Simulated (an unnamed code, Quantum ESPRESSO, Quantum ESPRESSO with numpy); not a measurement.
# Mg3PN (invented, antiperovskite type): band edges in two programs, part 3 of 4

Aim: do two plane-wave programs agree on the gap, masses and deformation potentials of Mg3PN (invented, antiperovskite type)?

Quantum ESPRESSO 7.5 and the unnamed code; DFT LDA, scalar-relativistic, plane waves, PseudoDojo norm-conserving pseudopotentials.

So far, gap on the ground-state mesh (eV): step 2 (ground state, Quantum ESPRESSO) 1.69.

### Step 5. Transport from the interpolated bands, Quantum ESPRESSO

Boltzmann transport with one relaxation time: doping only moves the chemical potential, and τ drops out of the Seebeck and Hall coefficients.

This step: DFT LDA, scalar-relativistic, plane waves, PseudoDojo norm-conserving pseudopotentials (Quantum ESPRESSO with numpy post-processing).

Numbers from this step:

* hole density-of-states mass at 300 K: 1.58 m_e, all valleys
* electron density-of-states mass at 300 K: 0.961 m_e, all valleys; rough where light
* gap used: 1.694 eV

Mean of the diagonal. Seebeck coefficient against n-type doping:

| n-type doping (cm^-3) | 300 K (μV/K) | 600 K (μV/K) | 900 K (μV/K) |
| --- | --- | --- | --- |
| 1.0e17 | -675 | -766 | -826 |
| 1.0e18 | -477 | -568 | -629 |
| 3.0e18 | -382 | -473 | -535 |
| 1.0e19 | -278 | -370 | -432 |
| 3.0e19 | -186 | -278 | -339 |
| 1.0e20 | -105 | -186 | -242 |
| 3.0e20 | -65.7 | -119 | -163 |
| 1.0e21 | -32 | -64.4 | -95.1 |

Mean of the diagonal. Seebeck coefficient against p-type doping:

| p-type doping (cm^-3) | 300 K (μV/K) | 600 K (μV/K) | 900 K (μV/K) |
| --- | --- | --- | --- |
| 1.0e17 | 742 | 826 | 887 |
| 1.0e18 | 543 | 628 | 693 |
| 3.0e18 | 449 | 533 | 598 |
| 1.0e19 | 346 | 430 | 495 |
| 3.0e19 | 253 | 336 | 401 |
| 1.0e20 | 157 | 237 | 301 |
| 3.0e20 | 86.7 | 154 | 217 |
| 1.0e21 | 42.3 | 90.6 | 147 |

Settings: bands on 12×12×12 points, 599 star functions (5 a point), sums on 77×77×77; no shift of the gap.

### Step 6. Deformation potentials, Quantum ESPRESSO

Levels of different cells share no zero. Differences between bands need none; single edges are taken against the potential at the nuclei and a deep semicore band.

This step gave:

| Item | Value |
| --- | --- |
| bulk modulus | 102.2 GPa |
| conduction volume potential | 2.52 eV, from the deepest semicore band |
| valence volume potential | 2.058 eV, from the deepest semicore band |
| C11 | 212.5 GPa |
| C12 | 46.8 GPa |
| C44 | 86.2 GPa |
| shear deformation potential b | -0.883 eV (Bir-Pikus, valence band at Γ) |
| shear deformation potential d | -2.727 eV (Bir-Pikus, valence band at Γ) |
| effective acoustic potentials | 2.52, 3.95 eV, electrons and holes, as the scattering model takes them: the volume part, with a shear part where a uniaxial potential or b and d were obtained; below cubic symmetry the r.m.s. over the strain directions that were run, each counted once |
| volume deformation potential of the gap | 0.462 eV, dE_gap/dlnV |
| pressure coefficient of the gap | -4.5 meV/GPa |

Central differences at +-0.01; hydro per unit volume strain; trig: xy = yz = xz; mean over a degenerate set; potential at the nuclei: smooth potential under a Gaussian of 0.2 Å, mean over atoms; neither reference gives absolute potentials. Deformation, by row:

| strain | band | point | kx (Å⁻¹) | ky (Å⁻¹) | kz (Å⁻¹) | dE/d(strain), from the electrostatic potential at the nuclei (eV) | the same from the deepest semicore band (eV) | lowest branch less the mean (eV) | highest branch less the mean (eV) |
| --- | --- | --- | --- | --- | --- | --- | --- | --- | --- |
| hydro | conduction | Γ | 0 | 0 | 0 | 2.303 | 2.52 | 0 | 0 |
| hydro | conduction | M | 0 | -0.764 | -0.764 | -0.873 | -0.656 | - | - |
| hydro | valence | Γ | 0 | 0 | 0 | 1.841 | 2.058 | 0 | 0 |
| zz | conduction | Γ | 0 | 0 | 0 | 2.3 | 2.982 | -5.639 | 5.639 |
| zz | conduction | M | 0 | -0.764 | -0.764 | -0.069 | 0.613 | - | - |
| zz | conduction | M | -0.764 | -0.764 | 0 | -2.468 | -1.786 | - | - |
| zz | valence | Γ | 0 | 0 | 0 | 1.844 | 2.526 | -1.765 | 0.883 |
| trig | conduction | Γ | 0 | 0 | 0 | -0.004 | -0.009 | 0 | 0 |
| trig | conduction | M | 0 | -0.764 | -0.764 | -0.363 | -0.369 | - | - |
| trig | valence | Γ | 0 | 0 | 0 | -0.014 | -0.019 | -9.445 | 4.723 |

One per cent more volume, by uniform scaling, moves the gap of 1.69 eV by +5 meV.

### Step 7. Zone-centre phonons and dielectric response, Quantum ESPRESSO

Polar scattering is set by the two dielectric constants and the longitudinal optical modes, which linear response at the zone centre gives.

This step: DFT LDA, scalar-relativistic, plane waves, PseudoDojo norm-conserving pseudopotentials (Quantum ESPRESSO 7.5).

ph.in

```
phonons
 &inputph
    prefix='x',
    outdir='./tmp',
    fildyn='g.dyn',
    tr2_ph=1.0d-16,
    epsil=.true.,
 /
0.000000000 0.000000000 0.000000000
```

scf.in

```
 &control
    calculation='scf',
    prefix='x',
    outdir='./tmp',
    pseudo_dir='./pseudo',
    tprnfor=.true.,
    tstress=.true.,
 /
 &system
    ibrav=0,
    nat=5,
    ntyp=3,
    ecutwfc=84.0,
    occupations='fixed',
    nbnd=22,
 /
 &electrons
    conv_thr=1.0d-12,
    mixing_beta=0.7,
    electron_maxstep=100,
 /
ATOMIC_SPECIES
 P      30.9738  P.upf
 N      14.0070  N.upf
 Mg     24.3050  Mg.upf
CELL_PARAMETERS angstrom
     4.109549730    0.000000000    0.000000000
     0.000000000    4.109549730    0.000000000
     0.000000000    0.000000000    4.109549730
ATOMIC_POSITIONS crystal
 P      0.000000000   0.000000000   0.000000000
 N      0.500000000   0.500000000   0.500000000
 Mg     0.500000000   0.500000000   0.000000000
 Mg     0.500000000   0.000000000   0.500000000
 Mg     0.000000000   0.500000000   0.500000000
K_POINTS automatic
 6 6 6 0 0 0
```

The run is started by

```bash
> OMP_NUM_THREADS=1 mpirun -n 4 ph.x -nk 4 -in ph.in > ph.out
```

Log:

```text
[banner, memory and clock lines left out]
Program PHONON v.7.5

     ./tmp/x.save/

     IMPORTANT: XC functional enforced from input :
     Exchange-correlation= PW
                           (   1   4   0   0   0   0   0)
     Any further DFT definition will be discarded
     Please, verify this is what you really want

     G-vector sticks info

     Reading collected, re-writing distributed wavefunctions in ./tmp/

     Number and degeneracy of irreps per q-point
       N         xq(1)         xq(2)         xq(3)   N irreps
       1   0.000000000   0.000000000   0.000000000       5
        3   3   3   3   3

     Calculation of q =    0.0000000   0.0000000   0.0000000

     phonons

     bravais-lattice index     =            0
     lattice parameter (alat)  =       7.7659  a.u.
     unit-cell volume          =     468.3595 (a.u.)^3
     number of atoms/cell      =            5
     number of atomic types    =            3
     kinetic-energy cut-off    =      84.0000  Ry
     charge density cut-off    =     336.0000  Ry
     convergence threshold     =      1.0E-16
     beta                      =       0.7000
     number of iterations used =            4
     Exchange-correlation= PW
                           (   1   4   0   0   0   0   0)

     celldm(1)=    7.76592  celldm(2)=    0.00000  celldm(3)=    0.00000
     celldm(4)=    0.00000  celldm(5)=    0.00000  celldm(6)=    0.00000

     crystal axes: (cart. coord. in units of alat)
               a(1) = (  1.0000  0.0000  0.0000 )
               a(2) = (  0.0000  1.0000  0.0000 )
               a(3) = (  0.0000  0.0000  1.0000 )

     reciprocal axes: (cart. coord. in units 2 pi/alat)
               b(1) = (  1.0000  0.0000  0.0000 )
               b(2) = (  0.0000  1.0000  0.0000 )
               b(3) = (  0.0000  0.0000  1.0000 )

     Atoms inside the unit cell:

     Cartesian axes

     site n.  atom      mass           positions (alat units)
        1  P      30.9738   tau(    1) = (    0.00000    0.00000    0.00000  )
        2  N      14.0070   tau(    2) = (    0.50000    0.50000    0.50000  )
        3  Mg     24.3050   tau(    3) = (    0.50000    0.50000    0.00000  )
        4  Mg     24.3050   tau(    4) = (    0.50000    0.00000    0.50000  )
        5  Mg     24.3050   tau(    5) = (    0.00000    0.50000    0.50000  )

     Computing dynamical matrix for
                    q = (   0.0000000   0.0000000   0.0000000 )

     49 Sym.Ops. (with q -> -q+G )

     G cutoff =  513.2935  (  48693 G-vectors)     FFT grid: ( 45, 45, 45)
     number of k points=    20
                       cart. coord. in units 2pi/alat
        k(    1) = (   0.0000000   0.0000000   0.0000000), wk =   0.0092593
        k(    2) = (   0.0000000   0.0000000   0.1666667), wk =   0.0555556
        k(    3) = (   0.0000000   0.0000000   0.3333333), wk =   0.0555556
        k(    4) = (   0.0000000   0.0000000  -0.5000000), wk =   0.0277778
        k(    5) = (   0.0000000   0.1666667   0.1666667), wk =   0.1111111
        k(    6) = (   0.0000000   0.1666667   0.3333333), wk =   0.2222222
        k(    7) = (   0.0000000   0.1666667  -0.5000000), wk =   0.1111111
        k(    8) = (   0.0000000   0.3333333   0.3333333), wk =   0.1111111
        k(    9) = (   0.0000000   0.3333333  -0.5000000), wk =   0.1111111
        k(   10) = (   0.0000000  -0.5000000  -0.5000000), wk =   0.0277778
        k(   11) = (   0.1666667   0.1666667   0.1666667), wk =   0.0740741
        k(   12) = (   0.1666667   0.1666667   0.3333333), wk =   0.2222222
        k(   13) = (   0.1666667   0.1666667  -0.5000000), wk =   0.1111111
        k(   14) = (   0.1666667   0.3333333   0.3333333), wk =   0.2222222
        k(   15) = (   0.1666667   0.3333333  -0.5000000), wk =   0.2222222
        k(   16) = (   0.1666667  -0.5000000  -0.5000000), wk =   0.0555556
        k(   17) = (   0.3333333   0.3333333   0.3333333), wk =   0.0740741
        k(   18) = (   0.3333333   0.3333333  -0.5000000), wk =   0.1111111
        k(   19) = (   0.3333333  -0.5000000  -0.5000000), wk =   0.0555556
        k(   20) = (  -0.5000000  -0.5000000  -0.5000000), wk =   0.0092593

     PseudoPot. # 1 for P  read from file:
     ./pseudo/P.upf
     Pseudo is Norm-conserving + core correction, Zval =  5.0
     Using radial grid of 1298 points,  6 beta functions with:
                l(1) =   0
                l(2) =   0
                l(3) =   1
                l(4) =   1
                l(5) =   2
                l(6) =   2

     PseudoPot. # 2 for N  read from file:
     ./pseudo/N.upf
     Pseudo is Norm-conserving + core correction, Zval =  5.0
     Using radial grid of 1058 points,  4 beta functions with:
                l(1) =   0
                l(2) =   0
                l(3) =   1
                l(4) =   1

     PseudoPot. # 3 for Mg read from file:
     ./pseudo/Mg.upf
     Pseudo is Norm-conserving, Zval = 10.0
     Using radial grid of 1510 points,  4 beta functions with:
                l(1) =   0
                l(2) =   0
                l(3) =   1
                l(4) =   1

     Mode symmetry, O_h (m-3m)  point group:

     Electric field:
     Dielectric constant
     Born effective charges as d Force / d E

     Atomic displacements:
     There are    5 irreducible representations

     Representation     1      3 modes -  To be done

     Representation     2      3 modes -  To be done

     Representation     3      3 modes -  To be done

     Representation     4      3 modes -  To be done

     Representation     5      3 modes -  To be done

     Alpha used in Ewald sum =   2.8000

     Electric Fields Calculation

      thresh= 1.000E-02 alpha_mix =  0.700 |ddv_scf|^2 =  3.553E-07

      thresh= 5.961E-05 alpha_mix =  0.700 |ddv_scf|^2 =  1.226E-07

      thresh= 3.502E-05 alpha_mix =  0.700 |ddv_scf|^2 =  4.129E-10

      thresh= 2.032E-06 alpha_mix =  0.700 |ddv_scf|^2 =  1.797E-11

      thresh= 4.239E-07 alpha_mix =  0.700 |ddv_scf|^2 =  1.493E-13

      thresh= 3.864E-08 alpha_mix =  0.700 |ddv_scf|^2 =  3.887E-15

      thresh= 6.235E-09 alpha_mix =  0.700 |ddv_scf|^2 =  1.513E-17

     End of electric fields calculation

          Dielectric constant in cartesian axis

          (       9.834947191       0.000000000       0.000000000 )
          (       0.000000000       9.834947191       0.000000000 )
          (       0.000000000       0.000000000       9.834947191 )

          Effective charges (d Force / dE) in cartesian axis without acoustic sum rule applied (asr)

           atom    1  P     Mean Z*:       -3.65255
      Ex  (       -3.65255        0.00000        0.00000 )
      Ey  (        0.00000       -3.65255        0.00000 )
[...]
Ez  (        0.00000        0.00000        2.62531 )

          Effective charges Sum: Mean:       -0.15144
             -0.15144        0.00000        0.00000
              0.00000       -0.15144        0.00000
              0.00000        0.00000       -0.15144

          Effective charges (d Force / dE) in cartesian axis with asr applied:
           atom    1  P     Mean Z*:       -3.62226
      E*x (       -3.62226        0.00000        0.00000 )
      E*y (        0.00000       -3.62226        0.00000 )
      E*z (        0.00000        0.00000       -3.62226 )
           atom    2  N     Mean Z*:       -3.38767
      E*x (       -3.38767        0.00000        0.00000 )
      E*y (        0.00000       -3.38767        0.00000 )
      E*z (        0.00000        0.00000       -3.38767 )
           atom    3  Mg    Mean Z*:        2.33665
      E*x (        2.65559        0.00000        0.00000 )
      E*y (        0.00000        2.65559        0.00000 )
      E*z (        0.00000        0.00000        1.69875 )
           atom    4  Mg    Mean Z*:        2.33665
      E*x (        2.65559        0.00000        0.00000 )
      E*y (        0.00000        1.69875        0.00000 )
      E*z (        0.00000        0.00000        2.65559 )
           atom    5  Mg    Mean Z*:        2.33665
      E*x (        1.69875        0.00000        0.00000 )
      E*y (        0.00000        2.65559        0.00000 )
      E*z (        0.00000        0.00000        2.65559 )

     Representation #   1 modes #   1   2   3

     Self-consistent Calculation

      thresh= 1.000E-02 alpha_mix =  0.700 |ddv_scf|^2 =  1.210E-06

      thresh= 1.100E-04 alpha_mix =  0.700 |ddv_scf|^2 =  1.852E-07

      thresh= 4.303E-05 alpha_mix =  0.700 |ddv_scf|^2 =  7.339E-09

      thresh= 8.567E-06 alpha_mix =  0.700 |ddv_scf|^2 =  1.018E-10

      thresh= 1.009E-06 alpha_mix =  0.700 |ddv_scf|^2 =  7.112E-13

      thresh= 8.433E-08 alpha_mix =  0.700 |ddv_scf|^2 =  1.201E-14

      thresh= 1.096E-08 alpha_mix =  0.700 |ddv_scf|^2 =  2.314E-16

      thresh= 1.521E-09 alpha_mix =  0.700 |ddv_scf|^2 =  2.918E-18

     End of self-consistent calculation

     Convergence has been achieved

     Representation #   2 modes #   4   5   6

     Self-consistent Calculation

      thresh= 1.000E-02 alpha_mix =  0.700 |ddv_scf|^2 =  3.042E-07

[...]
End of self-consistent calculation

     Convergence has been achieved

     Representation #   3 modes #   7   8   9

     Self-consistent Calculation

[...]
End of self-consistent calculation

     Convergence has been achieved

     Representation #   4 modes #  10  11  12

     Self-consistent Calculation

[...]
thresh= 1.498E-08 alpha_mix =  0.700 |ddv_scf|^2 =  1.473E-16

      thresh= 1.214E-09 alpha_mix =  0.700 |ddv_scf|^2 =  3.175E-18

     End of self-consistent calculation

     Convergence has been achieved

     Representation #   5 modes #  13  14  15

     Self-consistent Calculation

      thresh= 1.000E-02 alpha_mix =  0.700 |ddv_scf|^2 =  7.834E-07

      thresh= 8.851E-05 alpha_mix =  0.700 |ddv_scf|^2 =  1.758E-09

      thresh= 4.193E-06 alpha_mix =  0.700 |ddv_scf|^2 =  6.660E-11

      thresh= 8.161E-07 alpha_mix =  0.700 |ddv_scf|^2 =  3.117E-13

      thresh= 5.583E-08 alpha_mix =  0.700 |ddv_scf|^2 =  4.406E-16

      thresh= 2.099E-09 alpha_mix =  0.700 |ddv_scf|^2 =  6.410E-18

     End of self-consistent calculation

     Convergence has been achieved

     Number of q in the star =    1
     List of q in the star:
          1   0.000000000   0.000000000   0.000000000

          Dielectric constant in cartesian axis

          (       9.834947191       0.000000000       0.000000000 )
          (       0.000000000       9.834947191       0.000000000 )
          (       0.000000000       0.000000000       9.834947191 )

          Effective charges (d Force / dE) in cartesian axis without acoustic sum rule applied (asr)

           atom    1  P     Mean Z*:       -3.65255
      Ex  (       -3.65255        0.00000        0.00000 )
      Ey  (        0.00000       -3.65255        0.00000 )
      Ez  (        0.00000        0.00000       -3.65255 )
           atom    2  N     Mean Z*:       -3.41796
      Ex  (       -3.41796        0.00000        0.00000 )
      Ey  (        0.00000       -3.41796        0.00000 )
      Ez  (        0.00000        0.00000       -3.41796 )
           atom    3  Mg    Mean Z*:        2.30636
      Ex  (        2.62531        0.00000        0.00000 )
      Ey  (        0.00000        2.62531        0.00000 )
      Ez  (        0.00000        0.00000        1.66846 )
           atom    4  Mg    Mean Z*:        2.30636
      Ex  (        2.62531        0.00000        0.00000 )
      Ey  (        0.00000        1.66846        0.00000 )
      Ez  (        0.00000        0.00000        2.62531 )
           atom    5  Mg    Mean Z*:        2.30636
      Ex  (        1.66846        0.00000        0.00000 )
      Ey  (        0.00000        2.62531        0.00000 )
      Ez  (        0.00000        0.00000        2.62531 )

          Effective charges Sum: Mean:       -0.15144
             -0.15144        0.00000        0.00000
              0.00000       -0.15144        0.00000
              0.00000        0.00000       -0.15144

          Effective charges (d Force / dE) in cartesian axis with asr applied:
           atom    1  P     Mean Z*:       -3.62226
      E*x (       -3.62226        0.00000        0.00000 )
      E*y (        0.00000       -3.62226        0.00000 )
      E*z (        0.00000        0.00000       -3.62226 )
           atom    2  N     Mean Z*:       -3.38767
      E*x (       -3.38767        0.00000        0.00000 )
      E*y (        0.00000       -3.38767        0.00000 )
      E*z (        0.00000        0.00000       -3.38767 )
           atom    3  Mg    Mean Z*:        2.33665
      E*x (        2.65559        0.00000        0.00000 )
      E*y (        0.00000        2.65559        0.00000 )
      E*z (        0.00000        0.00000        1.69875 )
           atom    4  Mg    Mean Z*:        2.33665
      E*x (        2.65559        0.00000        0.00000 )
      E*y (        0.00000        1.69875        0.00000 )
      E*z (        0.00000        0.00000        2.65559 )
           atom    5  Mg    Mean Z*:        2.33665
      E*x (        1.69875        0.00000        0.00000 )
      E*y (        0.00000        2.65559        0.00000 )
      E*z (        0.00000        0.00000        2.65559 )

     Diagonalizing the dynamical matrix

     q = (    0.000000000   0.000000000   0.000000000 )

 **************************************************************************
     freq (    1) =      -0.280961 [THz] =      -9.371854 [cm-1]
     freq (    2) =      -0.280961 [THz] =      -9.371854 [cm-1]
     freq (    3) =      -0.280961 [THz] =      -9.371854 [cm-1]
     freq (    4) =       4.638416 [THz] =     154.720888 [cm-1]
     freq (    5) =       4.638416 [THz] =     154.720888 [cm-1]
     freq (    6) =       4.638416 [THz] =     154.720888 [cm-1]
     freq (    7) =       4.765231 [THz] =     158.950981 [cm-1]
     freq (    8) =       4.765231 [THz] =     158.950981 [cm-1]
     freq (    9) =       4.765231 [THz] =     158.950981 [cm-1]
     freq (   10) =      10.122622 [THz] =     337.654317 [cm-1]
     freq (   11) =      10.122622 [THz] =     337.654317 [cm-1]
     freq (   12) =      10.122622 [THz] =     337.654317 [cm-1]
     freq (   13) =      18.365871 [THz] =     612.619500 [cm-1]
     freq (   14) =      18.365871 [THz] =     612.619500 [cm-1]
     freq (   15) =      18.365871 [THz] =     612.619500 [cm-1]
 **************************************************************************

     Mode symmetry, O_h (m-3m)  point group:

     freq (   1-   3) =         -9.4  [cm-1]   --> T_1u G_15  G_4- I
     freq (   4-   6) =        154.7  [cm-1]   --> T_2u G_25  G_5-
     freq (   7-   9) =        159.0  [cm-1]   --> T_1u G_15  G_4- I
     freq (  10-  12) =        337.7  [cm-1]   --> T_1u G_15  G_4- I
     freq (  13-  15) =        612.6  [cm-1]   --> T_1u G_15  G_4- I
```

ε∞:

```
9.83 0.00 0.00
0.00 9.83 0.00
0.00 0.00 9.83
```

Born charge (rows field, columns displacement), before the sum rule (e), principal values of the symmetric part by kind of site:

| atom | atoms with these values | low | middle | high | mean |
| --- | --- | --- | --- | --- | --- |
| P1 | 1 | -3.65 | -3.65 | -3.65 | -3.65 |
| N2 | 1 | -3.42 | -3.42 | -3.42 | -3.42 |
| Mg3 | 3 | 1.67 | 2.63 | 2.63 | 2.31 |

In full for Mg3:

```
2.63 0.00 0.00
0.00 2.63 0.00
0.00 0.00 1.67
```

Normalised displacements of the dynamical-matrix file; no sum rule. Modes at Γ, with each element's share of the kinetic energy (negative means imaginary):

| mode | frequency (cm⁻¹) | symmetry | P % | N % | Mg % |
| --- | --- | --- | --- | --- | --- |
| 1 | -9.4 | T_1u G_15 G_4- I | 26 | 12 | 62 |
| 2 | -9.4 | T_1u G_15 G_4- I | 26 | 12 | 62 |
| 3 | -9.4 | T_1u G_15 G_4- I | 26 | 12 | 62 |
| 4 | 154.7 | T_2u G_25 G_5- | 0 | 0 | 100 |
| 5 | 154.7 | T_2u G_25 G_5- | 0 | 0 | 100 |
| 6 | 154.7 | T_2u G_25 G_5- | 0 | 0 | 100 |
| 7 | 159.0 | T_1u G_15 G_4- I | 66 | 0 | 34 |
| 8 | 159.0 | T_1u G_15 G_4- I | 66 | 0 | 34 |
| 9 | 159.0 | T_1u G_15 G_4- I | 66 | 0 | 34 |
| 10 | 337.7 | T_1u G_15 G_4- I | 8 | 23 | 69 |
| 11 | 337.7 | T_1u G_15 G_4- I | 8 | 23 | 69 |
| 12 | 337.7 | T_1u G_15 G_4- I | 8 | 23 | 69 |
| 13 | 612.6 | T_1u G_15 G_4- I | 1 | 65 | 35 |
| 14 | 612.6 | T_1u G_15 G_4- I | 1 | 65 | 35 |
| 15 | 612.6 | T_1u G_15 G_4- I | 1 | 65 | 35 |

Displacements in mode 6 (154.7 cm⁻¹), the largest set to 1:
```
P1   0.00  0.00  0.00
N2   0.00  0.00  0.00
Mg3  0.03  0.22  0.00
Mg4 -0.03  0.00  1.00
Mg5  0.00 -0.22 -1.00
```

Displacements in mode 13 (612.6 cm⁻¹), the largest set to 1:
```
P1   0.00 -0.06  0.00
N2   0.04  1.00  0.00
Mg3  0.00  0.03  0.00
Mg4  0.00 -0.55  0.00
Mg5 -0.02  0.03  0.00
```

The three lowest modes stand at up to 9 cm⁻¹ in size, where pure translations would give zero. The sum of the Born charges reaches 0.15 e in its largest component instead of zero, so the field response is not converged.

(Part 3 of 4 ends here.)

[Launcher and loader lines and one remark on files are left out of these logs.]

[Logs are printed without paths, hosts, clocks, repeated set-up lines and the standing remarks that a program may print on its own settings, such as how far it seeks lower states.]

[Hosts, paths, dates, database ids (printed as entryN), source tags and the programs' standing remarks are cut or masked in the printed files.]
